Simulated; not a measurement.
# Which metal contacts honeycomb SiC? The Schottky-Mott estimate

If a metal and one layer of honeycomb SiC lined up by their vacuum levels alone, the barrier for electrons would be the work function less the affinity, and that for holes the ionisation energy less the work function. What does that give for common contact metals?

How it was computed: unnamed code, plane waves with PAW datasets (the program's set soft_2), PBE. Layers: cell and atoms relaxed with a dispersion term, band edges read against the vacuum level. Here the gap is 2.56 eV, the ionisation energy 5.03 eV and the affinity 2.47 eV. Metals: relaxed slabs of 7 layers at the tabulated experimental lattice constant, Fermi-Dirac smearing of 0.1 eV, Ni with spin. Labels allow 0.1 eV either way.

Results:

```
   metal  work function (eV)  barrier for electrons (eV)  barrier for holes (eV)           by the rule
Sc(0001)                3.59                        1.12                    1.44     favours electrons
 Al(111)                4.03                        1.56                    1.00         favours holes
Hf(0001)                4.33                        1.86                    0.70         favours holes
Ti(0001)                4.37                        1.90                    0.66         favours holes
 Ag(111)                4.49                        2.02                    0.54         favours holes
 Mo(110)                4.56                        2.09                    0.47         favours holes
 Cu(111)                4.82                        2.35                    0.21         favours holes
  W(110)                4.84                        2.37                    0.19         favours holes
Ru(0001)                5.01                        2.54                    0.02   at the valence edge
 Ni(111)                5.06                        2.59                   −0.03   at the valence edge
 Pd(111)                5.24                        2.77                   −0.21  no barrier for holes
 Au(111)                5.27                        2.80                   −0.24  no barrier for holes
 Pt(111)                5.71                        3.24                   −0.68  no barrier for holes
```

**Reading.** By the rule the Fermi level lies over the conduction edge for 0, inside the gap for 9 and under the valence edge for 4 of the 13 metals. The middle of the gap lies 3.75 eV under the vacuum level: metals with a smaller work function favour electrons, those with a larger one holes. Worked for Cu(111): 4.82 − 2.47 = 2.35 eV and 5.03 − 4.82 = 0.21 eV, which add up to the gap, 2.56 eV.

What the numbers leave out: This is the limit without any interaction. A real contact lowers the metal's work function by compressing its electron tail, moves charge and can pin the Fermi level, so barriers at bonded contacts depend far less on the metal; van der Waals contacts come nearer to the rule. The layer is built from a prototype, and its stability was not tested. PBE gaps usually lie under quasiparticle gaps, which makes the two barriers together too small, and a missing barrier can be an artefact of that. Spin-orbit coupling is left out. The table is a selection: not every member that was run is listed.

Wall times in the study that this comes from, which may hold more runs than are used here, on shared hosts:

| run | level | formula | atoms | k-mesh | cutoff | hardware | runs | wall time |
| --- | --- | --- | --- | --- | --- | --- | --- | --- |
| cell relaxation | PBE-D3(BJ) | SiC | 2 | 12×12×1 | 420 eV | 2 threads of Arm Neoverse V1 | 1 | 11 s |
| SCF, bands and DOS | PBE-D3(BJ) | SiC | 2 | 18×18×1 | 420 eV | 2 threads of Arm Neoverse V1 | 1 | 6.1 s |
| SCF and bands | PBE-D3(BJ) | SiC | 2 | 18×18×1 | 420 eV | 2 threads of Arm Neoverse V1 | 2 | 6.2 s each |
| SCF | PBE | Sc | 7 | 14×14×1 | 420 eV to 1350 eV | 2 threads of Intel Xeon 6975P-C (Granite Rapids) | 3 | 40 s to 3.2 min each |
| SCF | LDA | Sc | 7 | 14×14×1 | 420 eV to 1061.2 eV | 2 threads of Intel Xeon 6975P-C (Granite Rapids) | 2 | 42 s to 3.1 min each |
| SCF | PBEsol | Sc | 7 | 14×14×1 | 420 eV | 2 threads of Intel Xeon 6975P-C (Granite Rapids) | 1 | 42 s |
| SCF | RPBE | Sc | 7 | 14×14×1 | 420 eV | 2 threads of Intel Xeon 6975P-C (Granite Rapids) | 1 | 43 s |
| SCF | r2SCAN | Sc | 7 | 14×14×1 | 500 eV | 2 threads of Intel Xeon 6975P-C (Granite Rapids) | 1 | 67 s |
| relaxation of atoms | PBE | Sc | 7 | 14×14×1 | 420 eV | 2 threads of Intel Xeon 6975P-C (Granite Rapids) | 1 | 50 s |
| SCF | PBE | Al | 7 | 16×16×1 | 420 eV to 570 eV | 2 threads of Arm Neoverse V2 | 3 | 8.6 to 12 s each |
| SCF | LDA | Al | 7 | 16×16×1 | 420 eV to 598.7 eV | 2 threads of Arm Neoverse V2 | 2 | 8.1 to 12 s each |
| SCF | PBEsol | Al | 7 | 16×16×1 | 420 eV | 2 threads of Arm Neoverse V2 | 1 | 7.6 s |
| SCF | RPBE | Al | 7 | 16×16×1 | 420 eV | 2 threads of Arm Neoverse V2 | 1 | 7.6 s |
| SCF | r2SCAN | Al | 7 | 16×16×1 | 500 eV | 2 threads of Arm Neoverse V2 | 1 | 16 s |
| relaxation of atoms | PBE | Al | 7 | 16×16×1 | 420 eV | 2 threads of Arm Neoverse V2 | 1 | 13 s |
| SCF | PBE | Hf | 7 | 15×15×1 | 420 eV to 1230 eV | 4 threads of Intel Xeon 6975P-C (Granite Rapids) | 3 | 51 s to 2.9 min each |
| SCF | LDA | Hf | 7 | 15×15×1 | 420 eV to 789.1 eV | 4 threads of Intel Xeon 6975P-C (Granite Rapids) | 2 | 45 to 48 s each |
| SCF | PBEsol | Hf | 7 | 15×15×1 | 420 eV | 4 threads of Intel Xeon 6975P-C (Granite Rapids) | 1 | 49 s |
| SCF | RPBE | Hf | 7 | 15×15×1 | 420 eV | 4 threads of Intel Xeon 6975P-C (Granite Rapids) | 1 | 49 s |
| SCF | r2SCAN | Hf | 7 | 15×15×1 | 500 eV | 4 threads of Intel Xeon 6975P-C (Granite Rapids) | 1 | 85 s |
| relaxation of atoms | PBE | Hf | 7 | 15×15×1 | 420 eV | 4 threads of Intel Xeon 6975P-C (Granite Rapids) | 1 | 2.8 min |
| SCF | PBE, spin-orbit | Hf | 7 | 15×15×1 | 420 eV | 4 threads of Intel Xeon 6975P-C (Granite Rapids) | 1 | 5.3 min |
| SCF | PBE | Ti | 7 | 16×16×1 | 420 eV to 1230 eV | 2 threads of Arm Neoverse N1 | 3 | 63 s to 7.6 min each |
| SCF | LDA | Ti | 7 | 16×16×1 | 420 eV to 1142.9 eV | 2 threads of Arm Neoverse N1 | 2 | 63 s to 6.5 min each |
| SCF | PBEsol | Ti | 7 | 16×16×1 | 420 eV | 2 threads of Arm Neoverse N1 | 1 | 62 s |
| SCF | RPBE | Ti | 7 | 16×16×1 | 420 eV | 2 threads of Arm Neoverse N1 | 1 | 60 s |
| SCF | r2SCAN | Ti | 7 | 16×16×1 | 500 eV | 2 threads of Arm Neoverse N1 | 1 | 2.1 min |
| relaxation of atoms | PBE | Ti | 7 | 16×16×1 | 420 eV | 2 threads of Arm Neoverse N1 | 1 | 3.1 min |
| SCF | PBE | various | 7 | 16×16×1 to 18×18×1 | 420 eV to 1800 eV | 4 threads of Arm Neoverse N1 | 24 | 37 s to 23 min each |
| SCF | LDA | various | 7 | 16×16×1 to 18×18×1 | 420 eV to 1251.7 eV | 4 threads of Arm Neoverse N1 | 16 | 36 s to 5.9 min each |
| SCF | PBEsol | various | 7 | 16×16×1 to 18×18×1 | 420 eV | 4 threads of Arm Neoverse N1 | 8 | 37 s to 1.7 min each |
| SCF | RPBE | various | 7 | 16×16×1 to 18×18×1 | 420 eV | 4 threads of Arm Neoverse N1 | 8 | 36 s to 1.7 min each |
| SCF | r2SCAN | various | 7 | 16×16×1 to 18×18×1 | 500 eV | 4 threads of Arm Neoverse N1 | 8 | 73 s to 3.1 min each |
| relaxation of atoms | PBE | various | 7 | 16×16×1 to 18×18×1 | 420 eV | 4 threads of Arm Neoverse N1 | 8 | 82 s to 4.4 min each |
| SCF | PBE, spin-orbit | various | 7 | 16×16×1 to 17×17×1 | 420 eV | 4 threads of Arm Neoverse N1 | 7 | 4.8 to 13 min each |
| SCF | PBE, spin-polarised | Ni | 7 | 19×19×1 | 420 eV to 1400 eV | 4 threads of Arm Neoverse N1 | 2 | 2.9 to 15 min each |
| SCF | LDA, spin-polarised | Ni | 7 | 19×19×1 | 420 eV to 1333.4 eV | 4 threads of Arm Neoverse N1 | 2 | 3.7 to 14 min each |
| SCF | PBEsol, spin-polarised | Ni | 7 | 19×19×1 | 420 eV | 4 threads of Arm Neoverse N1 | 1 | 2.9 min |
| SCF | RPBE, spin-polarised | Ni | 7 | 19×19×1 | 420 eV | 4 threads of Arm Neoverse N1 | 1 | 2.8 min |
| SCF | r2SCAN, spin-polarised | Ni | 7 | 19×19×1 | 500 eV | 4 threads of Arm Neoverse N1 | 1 | 34 min |
| relaxation of atoms | PBE, spin-polarised | Ni | 7 | 19×19×1 | 420 eV | 4 threads of Arm Neoverse N1 | 1 | 4.9 min |

[Logs are printed without paths, hosts, clocks, repeated set-up lines and the standing remarks that a program may print on its own settings, such as how far it seeks lower states.]
